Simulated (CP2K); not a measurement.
# Core excitations of carboxyacetonitrile

Where do the core excitations of carboxyacetonitrile lie (O K edge), and which settings decide that?

Program: CP2K 2026.2. Level of theory: linear-response TDDFT with core-valence separation, all-electron GAPW. Results are calculated unless marked as measured.

## (1) Set-up

Bond lengths: N1–C2 1.161 Å, C2–C3 1.462 Å, C3–C4 1.499 Å, C4–O5 1.218 Å, C4–O6 1.352 Å, C3–H7 1.095 Å, C3–H8 1.095 Å, O6–H9 0.982 Å. Angles: N1–C2–C3 177.2°, C2–C3–C4 111.7°, C2–C3–H7 109.8°, C2–C3–H8 109.8°, C4–C3–H7 108.4°, C4–C3–H8 108.4°, H7–C3–H8 108.9°, C3–C4–O5 128.5°, C3–C4–O6 111.7°, O5–C4–O6 119.8°, C4–O6–H9 104.3°.

## (2) Geometry

The start structure is a rough guess, built from the bonding pattern.

Input file run.inp:

```
&GLOBAL
  PROJECT mol
  RUN_TYPE GEO_OPT
  PRINT_LEVEL LOW
  PREFERRED_DIAG_LIBRARY SCALAPACK
&END GLOBAL
&MOTION
  &GEO_OPT
    OPTIMIZER BFGS
    MAX_ITER 60
    MAX_FORCE 6.0E-4
    MAX_DR 6.0E-3
    RMS_DR 3.0E-3
  &END GEO_OPT
&END MOTION
&FORCE_EVAL
  &DFT
    BASIS_SET_FILE_NAME BASIS_MOLOPT_UZH
    POTENTIAL_FILE_NAME POTENTIAL_UZH
    CHARGE 0
    &MGRID
      CUTOFF 320
      REL_CUTOFF 40
    &END MGRID
    &SCF
      EPS_SCF 1.0E-6
      MAX_SCF 60
    &END SCF
    &XC
      &XC_FUNCTIONAL PBE
      &END XC_FUNCTIONAL
    &END XC
  &END DFT
  &SUBSYS
    &CELL
      ABC 12 12 12
      PERIODIC XYZ
    &END CELL
    &TOPOLOGY
      &CENTER_COORDINATES
      &END CENTER_COORDINATES
    &END TOPOLOGY
    &COORD
      N    -2.288800    1.271000    1.160100
      C    -1.536000    0.666800    0.515100
      C    -0.641300   -0.112900   -0.338800
      C     0.777000   -0.051600    0.143900
      O     1.224600    0.541900    1.108800
      O     1.605800   -0.772100   -0.644700
      H    -0.958000   -1.161000   -0.347200
      H    -0.674700    0.275400   -1.362000
      H     2.491300   -0.657500   -0.235200
    &END COORD
    &KIND N
      BASIS_SET TZV2P-MOLOPT-PBE-GTH-q5
      POTENTIAL GTH-PBE-q5
    &END KIND
    &KIND C
      BASIS_SET TZV2P-MOLOPT-PBE-GTH-q4
      POTENTIAL GTH-PBE-q4
    &END KIND
    &KIND O
      BASIS_SET TZV2P-MOLOPT-PBE-GTH-q6
      POTENTIAL GTH-PBE-q6
    &END KIND
    &KIND H
      BASIS_SET TZV2P-MOLOPT-PBE-GTH-q1
      POTENTIAL GTH-PBE-q1
    &END KIND
  &END SUBSYS
&END FORCE_EVAL
```

Command:

```
$ OMP_NUM_THREADS=2 cp2k.psmp -i run.inp -o run.out
```

Numbers of over 12 decimals in the logs are rounded to 6 here.

The log of the run:

```text
 [... set-up and first SCF ...]
    18 DIIS/Diag.  0.12E-05    1.2     0.00000068       -60.8254532979 -7.01E-12
  *** SCF run converged in    18 steps ***
  Electronic density on regular grids:        -31.9999999849        0.0000000151
  Core density on regular grids:               31.9999999984       -0.0000000016
  Total charge density on r-space grids:        0.0000000135
  Total charge density g-space grids:           0.0000000135
  Overlap energy of the core charge distribution:               7.25488e-06
[...]
Total charge density on r-space grids:        0.0000000575
  Total charge density g-space grids:           0.0000000575
  Overlap energy of the core charge distribution:               7.0921e-06
  Self energy of the core charge distribution:               -152.144906
  Core Hamiltonian energy:                                     44.773066
  Hartree energy:                                              62.252173
  Exchange-correlation energy:                                -15.708075
  Total energy:                                               -60.827735
 ENERGY| Total FORCE_EVAL ( QS ) energy [hartree]            -60.827735
```

Wall time 3.3 min (2 threads of Arm Neoverse V1, shared host); peak memory 1 GiB; 5.5 min of CPU time.

The optimisation converged. Bond lengths (Å): N1–C2 1.162, C2–C3 1.454, C3–C4 1.525, C4–O5 1.210, C4–O6 1.362, C–H 1.101, O–H 0.980.

## (3) O K edge, PBEh(45%), aug-cc-pVDZ

One atom of each bonding pattern is excited: O5 (bonded to C) and O6 (bonded to C and H).

Input file run.inp:

```
&GLOBAL
  PROJECT mol
  RUN_TYPE ENERGY
  PRINT_LEVEL LOW
  PREFERRED_DIAG_LIBRARY SCALAPACK
&END GLOBAL
&FORCE_EVAL
  &DFT
    BASIS_SET_FILE_NAME EMSL_BASIS_SETS
    POTENTIAL_FILE_NAME POTENTIAL
    AUTO_BASIS RI_XAS MEDIUM
    CHARGE 0
    &MGRID
      CUTOFF 300
      REL_CUTOFF 50
      NGRIDS 5
    &END MGRID
    &QS
      METHOD GAPW
    &END QS
    &POISSON
      PERIODIC NONE
      PSOLVER WAVELET
    &END POISSON
    &SCF
      SCF_GUESS ATOMIC
      EPS_SCF 1.0E-07
      MAX_SCF 60
    &END SCF
    &XC
      &XC_FUNCTIONAL
        &HYB_GGA_XC_PBEH
          _BETA 0.45
        &END HYB_GGA_XC_PBEH
      &END XC_FUNCTIONAL
      &HF
        FRACTION 0.45
        &MEMORY
          MAX_MEMORY 4800
        &END MEMORY
      &END HF
    &END XC
    &XAS_TDP
      &DONOR_STATES
        DEFINE_EXCITED BY_INDEX
        ATOM_LIST 5 6
        STATE_TYPES 1s 1s
        N_SEARCH 6
        LOCALIZE
      &END DONOR_STATES
      TAMM_DANCOFF T
      N_EXCITED 30
      GRID O 150 200
      &KERNEL
        RI_REGION 3
        &XC_FUNCTIONAL
          &HYB_GGA_XC_PBEH
            _BETA 0.45
          &END HYB_GGA_XC_PBEH
        &END XC_FUNCTIONAL
        &EXACT_EXCHANGE
          FRACTION 0.45
        &END EXACT_EXCHANGE
      &END KERNEL
    &END XAS_TDP
    &LOCALIZE
    &END LOCALIZE
  &END DFT
  &SUBSYS
    &CELL
      ABC 13 13 13
      PERIODIC NONE
    &END CELL
    &TOPOLOGY
      &CENTER_COORDINATES
      &END CENTER_COORDINATES
    &END TOPOLOGY
    &COORD
      N    -2.276177    1.271187    1.204081
      C    -1.546331    0.667496    0.530764
      C    -0.643595   -0.094811   -0.317355
      C     0.803280   -0.039231    0.160678
      O     1.224820    0.561731    1.123183
      O     1.584895   -0.782987   -0.670203
      H    -0.958289   -1.148727   -0.358258
      H    -0.686204    0.276028   -1.352838
      H     2.497601   -0.710686   -0.320051
    &END COORD
    &KIND N
      BASIS_SET aug-cc-pVDZ
      POTENTIAL ALL
    &END KIND
    &KIND C
      BASIS_SET aug-cc-pVDZ
      POTENTIAL ALL
    &END KIND
    &KIND O
      BASIS_SET aug-cc-pVDZ
      POTENTIAL ALL
    &END KIND
    &KIND H
      BASIS_SET aug-cc-pVDZ
      POTENTIAL ALL
    &END KIND
  &END SUBSYS
&END FORCE_EVAL
```

The log of the run:

```text
[banner, memory and clock lines left out]
 [... set-up lines ...]
 [... banner ...]
 TOTAL NUMBERS AND MAXIMUM NUMBERS
  Total number of            - Atomic kinds:                                   4
                             - Atoms:                                          9
                             - Shell sets:                                    63
                             - Shells:                                        69
                             - Primitive Cartesian functions:                123
                             - Cartesian basis functions:                    177
                             - Spherical basis functions:                    165
  Maximum angular momentum of the orbital basis functions:                     2
 SCF PARAMETERS         Density guess:                                    ATOMIC
                        max_scf:                                              60
                        max_scf_history:                                       0
                        max_diis:                                              4
                        eps_scf:                                        1.00E-07
                        eps_scf_history:                                0.00E+00
                        eps_diis:                                       1.00E-01
                        eps_eigval:                                     1.00E-05
                        level_shift [a.u.]:                             0.000000
                        Mixing method:                           DIRECT_P_MIXING
                        No outer SCF
 Extrapolation method: initial_guess
 Number of electrons:                                                         44
 Number of occupied orbitals:                                                 22
 Number of molecular orbitals:                                                22
 Number of orbital functions:                                                165
 Number of independent orbital functions:                                    165
 SCF WAVEFUNCTION OPTIMIZATION
  Step     Update method      Time    Convergence         Total energy    Change
     1 P_Mix/Diag. 0.40E+00   12.4     0.73473046      -322.3144137154 -3.22E+02
     2 P_Mix/Diag. 0.40E+00    2.8     0.54376731      -321.6082475002  7.06E-01
     3 P_Mix/Diag. 0.40E+00    2.8     0.28506999      -321.3008007289  3.07E-01
     4 P_Mix/Diag. 0.40E+00    2.9     0.18391708      -321.1601610625  1.41E-01
     5 P_Mix/Diag. 0.40E+00    2.9     0.11061935      -321.0920723600  6.81E-02
     6 P_Mix/Diag. 0.40E+00    3.1     0.06806213      -321.0572889143  3.48E-02
     7 DIIS/Diag.  0.29E-02    2.9     0.06429735      -321.0386896493  1.86E-02
     8 DIIS/Diag.  0.80E-03    2.9     0.00087973      -321.0142493688  2.44E-02
     9 DIIS/Diag.  0.49E-03    2.8     0.00085514      -321.0142511674 -1.80E-06
    10 DIIS/Diag.  0.39E-03    2.8     0.00034256      -321.0142519318 -7.64E-07
    11 DIIS/Diag.  0.19E-03    2.7     0.00007625      -321.0142521126 -1.81E-07
    12 DIIS/Diag.  0.31E-04    2.8     0.00002415      -321.0142521504 -3.78E-08
    13 DIIS/Diag.  0.15E-04    2.8     0.00000673      -321.0142521521 -1.70E-09
    14 DIIS/Diag.  0.11E-04    2.8     0.00000472      -321.0142521522 -4.76E-11
    15 DIIS/Diag.  0.30E-05    2.8     0.00000166      -321.0142521523 -8.51E-11
    16 DIIS/Diag.  0.16E-05    2.8     0.00000096      -321.0142521523 -1.14E-12
    17 DIIS/Diag.  0.95E-06    2.8     0.00000050      -321.0142521523 -1.88E-12
    18 DIIS/Diag.  0.34E-06    2.8     0.00000019      -321.0142521523 -7.96E-13
    19 DIIS/Diag.  0.84E-07    2.7     0.00000005      -321.0142521523  5.68E-14
  *** SCF run converged in    19 steps ***
  Electronic density on regular grids:        -32.8621481898       11.1378518102
  Core density on regular grids:               44.0000000000       -0.0000000000
  Hard and soft densities (Lebedev):         -197.4377644143     -186.2999119606
  Total Rho_soft + Rho1_hard - Rho1_soft      -44.0000006435
  Total charge density (r-space):              -0.0000006435
  Total Rho_soft + Rho0_soft (g-space):        -0.0000007172
  Overlap energy of the core charge distribution:               2.76754e-05
  Self energy of the core charge distribution:               -285.189479
  Core Hamiltonian energy:                                    -41.244632
  Hartree energy:                                              96.241787
  Exchange-correlation energy:                                 -9.595347
  Hartree-Fock Exchange energy:                               -17.807621
  GAPW| Exc from hard and soft atomic rho1:                   -13.620243
  GAPW| local Eh = 1 center integrals:                        -49.798744
  Total energy:                                              -321.014252
  !===========================================================================!
  !                              XAS TDP                                      !
  !    Starting TDDFPT driven X-rays absorption spectroscopy calculations     !
  !===========================================================================!
  # Create and initialize the XAS_TDP environment
 LOCALIZE| The spread relative to a set of orbitals is computed
 LOCALIZE| Orbitals to be localized: Those with index between          1 and        6
 LOCALIZE| Spread defined by the Berry phase operator
 LOCALIZE| Optimal unitary transformation generated by Jacobi algorithm
  XAS_TDP| Reference calculation: Restricted Closed-Shell Kohn-Sham
  XAS_TDP| Tamm-Dancoff Approximation (TDA): On
  XAS_TDP| Transition Dipole Representation: VELOCITY
  XAS_TDP| EPS_PGF_XAS: 1.0E-05 (= EPS_PGF_ORB)
  XAS_TDP| EPS_FILTER: 1.0E-10
  XAS_TDP| Radial Grid(s) Info: Kind,  na,  nr
                                   O, 150, 200
  XAS_TDP| RI Region's Radius:  3.00 Ang
  XAS_TDP| XC Kernel Functional(s) used for the kernel:
 [... set-up lines ...]
  XAS_TDP| Exact Exchange Kernel: Yes
  EXACT_EXCHANGE| Scale: 0.450
  EXACT_EXCHANGE| Potential : Coulomb
  EXACT_EXCHANGE| EPS_SCREENING: 1.0E-08
  XAS_TDP| Overlap matrix occupation:  1.00
  # Localizing core orbitals for better identification
    Spread Functional     sum_in -w_i ln(|z_in|^2)    sum_in w_i(1-|z_in|^2)
                          sum_in w_i(1-|z_in|^2)/n
    Initial Spread (Berry) :                 0.4743503790        0.4739140007
                                             0.0789856668
    Localization by iterative Jacobi rotation
    Localization  for spin   1 converged in      2 iterations
    Spread Functional     sum_in -w_i ln(|z_in|^2)    sum_in w_i(1-|z_in|^2)
                          sum_in w_i(1-|z_in|^2)/n
    Total Spread (Berry) :                   0.4731398604        0.4727060860
                                             0.0787843477
  # Diagonalize localized MOs wrt the KS matrix in the subspace of each excited
    atom for better donor state identification.
  # Assign the relevant subset of the    6  lowest energy MOs to excited atoms
                    Associated    Associated        Distance to   MO spread (Ang^2)
  Spin  MO index    atom index     atom kind    MO center (Ang)   -w_i ln(|z_ij|^2)
     1         1             6             O          1.156E-04           1.498E-02
     1         2             5             O          1.337E-04           1.498E-02
  # Integrating the xc kernel on the atomic grids ...
      Excited atom, natoms in RI_REGION:
                 5                    6
                 6                    7
  # Computing the RI 3-center Coulomb integrals ...
  # Computing the RI 3-center Exchange integrals for batch    1(/   1) of 2 atoms of kind: O
  # Start of calculations for donor state of type 1s for atom   5 of kind O
    The following localized MO(s) have been associated with the donor state(s)
    based on the overlap with the components of a minimal STO basis:
                                             Spin   MO index     overlap(sum)
                                                1          2          0.99618
    The next best overlap for spin 1 is 0.00000 for MO with index    1
    Mulliken population analysis retricted to the associated MO(s) yields:
                                                  Spin  MO index     charge
                                                     1         2      0.996
    Calculations done:
    First singlet XAS excitation energy (eV):                527.427249
  # Start of calculations for donor state of type 1s for atom   6 of kind O
    The following localized MO(s) have been associated with the donor state(s)
    based on the overlap with the components of a minimal STO basis:
                                             Spin   MO index     overlap(sum)
                                                1          1          0.99647
    The next best overlap for spin 1 is 0.00000 for MO with index    1
    Mulliken population analysis retricted to the associated MO(s) yields:
                                                  Spin  MO index     charge
                                                     1         1      0.997
    Calculations done:
    First singlet XAS excitation energy (eV):                530.940359
  !===========================================================================!
  !     End of TDDFPT driven X-rays absorption spectroscopy calculations      !
  !===========================================================================!
 ENERGY| Total FORCE_EVAL ( QS ) energy [hartree]           -321.014252
```

Wall time 73 s (2 threads); peak memory 1.6 GiB; 2 min of CPU time.

165 basis functions. The leading line of an atom is its first one with 35 % of the strongest within 2.5 eV of its lowest line over the strength cut. The first lines with a strength over 0.0015, states within 0.01 eV together:

```csv
atom,energy (eV),states,"strength, one atom"
O5 (bonded to C),527.43,1,0.0413
,531.46,1,0.0016
,532.25,1,0.0029
,532.79,1,0.0022
,533.90,1,0.0035
,534.45,1,0.0025
,534.81,1,0.0045
O6 (bonded to C and H),530.94,1,0.0160
,531.62,1,0.0202
,533.40,1,0.0057
,533.95,1,0.0205
,534.02,1,0.0037
,534.56,1,0.0048
,534.91,2,0.0032
```

On this uncorrected scale the thresholds (GW2X ionisation energy less its shift, from the run below) lie at O5 533.8 and O6 535.3 eV; lines above them are discretised continuum.

Broadened with Gaussians of full width 0.5 eV, alike atoms added (oscillator strength per eV; rows of zeros left out):

```csv
E (eV),sum,O5,O6
526.75,0.001,0.001,0.000
527.00,0.010,0.010,0.000
527.25,0.055,0.055,0.000
527.50,0.073,0.073,0.000
527.75,0.025,0.025,0.000
528.00,0.002,0.002,0.000
530.50,0.004,0.000,0.004
530.75,0.020,0.000,0.020
531.00,0.030,0.000,0.029
531.25,0.021,0.002,0.019
531.50,0.036,0.003,0.033
531.75,0.033,0.002,0.031
532.00,0.011,0.003,0.008
532.25,0.006,0.006,0.000
532.50,0.005,0.005,0.000
532.75,0.006,0.006,0.000
533.00,0.007,0.005,0.002
533.25,0.011,0.003,0.009
533.50,0.016,0.002,0.014
533.75,0.036,0.005,0.031
534.00,0.052,0.008,0.045
534.25,0.028,0.007,0.021
534.50,0.020,0.009,0.011
534.75,0.021,0.010,0.011
535.00,0.014,0.006,0.008
535.25,0.009,0.004,0.005
535.50,0.011,0.006,0.005
535.75,0.011,0.005,0.006
536.00,0.015,0.008,0.008
536.25,0.019,0.009,0.010
536.50,0.019,0.006,0.013
536.75,0.029,0.011,0.018
537.00,0.037,0.017,0.021
537.25,0.044,0.021,0.023
537.50,0.055,0.033,0.022
537.75,0.051,0.035,0.016
538.00,0.029,0.018,0.011
538.25,0.016,0.010,0.006
538.50,0.014,0.004,0.010
538.75,0.009,0.001,0.008
```

## (4) GW2X correction, O K edge

Changed: GW2X switched on. The orbitals of the earlier run with this functional and basis are copied in, so most of the SCF is skipped.

run.inp, as its differences from that of step 3:

```diff
@@ -25,3 +25,3 @@
     &SCF
-      SCF_GUESS ATOMIC
+      SCF_GUESS RESTART
       EPS_SCF 1.0E-07
@@ -64,2 +64,4 @@
       &END KERNEL
+      &GW2X
+      &END GW2X
     &END XAS_TDP
```

The log of the run:

```text
 [... SCF ...]
 Total energy:                                              -321.014252
 [...]
  # Start of calculations for donor state of type 1s for atom   5 of kind O
    The following localized MO(s) have been associated with the donor state(s)
    based on the overlap with the components of a minimal STO basis:
                                             Spin   MO index     overlap(sum)
                                                1          2          0.99618
    The next best overlap for spin 1 is 0.00000 for MO with index    1
    Mulliken population analysis retricted to the associated MO(s) yields:
                                                  Spin  MO index     charge
                                                     1         2      0.996
    - GW2X correction for donor MO with spin  1 and MO index    2:
                             iteration                convergence (eV)
                                     1                       16.525298
                                     2                        4.857591
                                     3                        0.141107
                                     4                        0.000096
      Final GW2X shift for this donor MO (eV):   4.999436
    Calculations done:
    First singlet XAS excitation energy (eV):                532.426683
    Ionization potentials for XPS (GW2X):                    538.768658
  # Start of calculations for donor state of type 1s for atom   6 of kind O
    The following localized MO(s) have been associated with the donor state(s)
    based on the overlap with the components of a minimal STO basis:
                                             Spin   MO index     overlap(sum)
                                                1          1          0.99647
    The next best overlap for spin 1 is 0.00000 for MO with index    1
    Mulliken population analysis retricted to the associated MO(s) yields:
                                                  Spin  MO index     charge
                                                     1         1      0.997
    - GW2X correction for donor MO with spin  1 and MO index    1:
                             iteration                convergence (eV)
                                     1                       17.015877
                                     2                        4.056116
                                     3                        0.085419
                                     4                        0.000032
      Final GW2X shift for this donor MO (eV):   5.356881
    Calculations done:
    First singlet XAS excitation energy (eV):                536.297244
    Ionization potentials for XPS (GW2X):                    540.657892
  !===========================================================================!
  !     End of TDDFPT driven X-rays absorption spectroscopy calculations      !
  !===========================================================================!
 ENERGY| Total FORCE_EVAL ( QS ) energy [hartree]           -319.563532
```

Run time: 26 s. Hardware: 2 threads; peak memory 1.7 GiB; 42 s of CPU time.

The closing ENERGY line (-319.564 Ha) differs from the SCF total energy (-321.014 Ha); it is printed after the GW2X step and isn't used here.

Against PBEh(45%) in aug-cc-pVDZ, the leading lines move by +5.00 eV (O5, to 532.43) and +5.36 eV (O6, to 536.30).

| atom | GW2X shift (eV) | core ionisation energy (eV) | leading line (eV) | term value (eV) |
| --- | --- | --- | --- | --- |
| O5 | 5.00 | 538.77 | 532.43 | 6.34 |
| O6 | 5.36 | 540.66 | 536.30 | 4.36 |

(Part 1 of 2 ends here.)

[Banner, clock and machine lines of the logs are left out without a mark of their own.]

[Logs are printed without paths, hosts, clocks, repeated set-up lines and the standing remarks that a program may print on its own settings, such as how far it seeks lower states.]

[Hosts, paths, dates, database ids (printed as entryN), source tags and the programs' standing remarks are cut or masked in the printed files.]
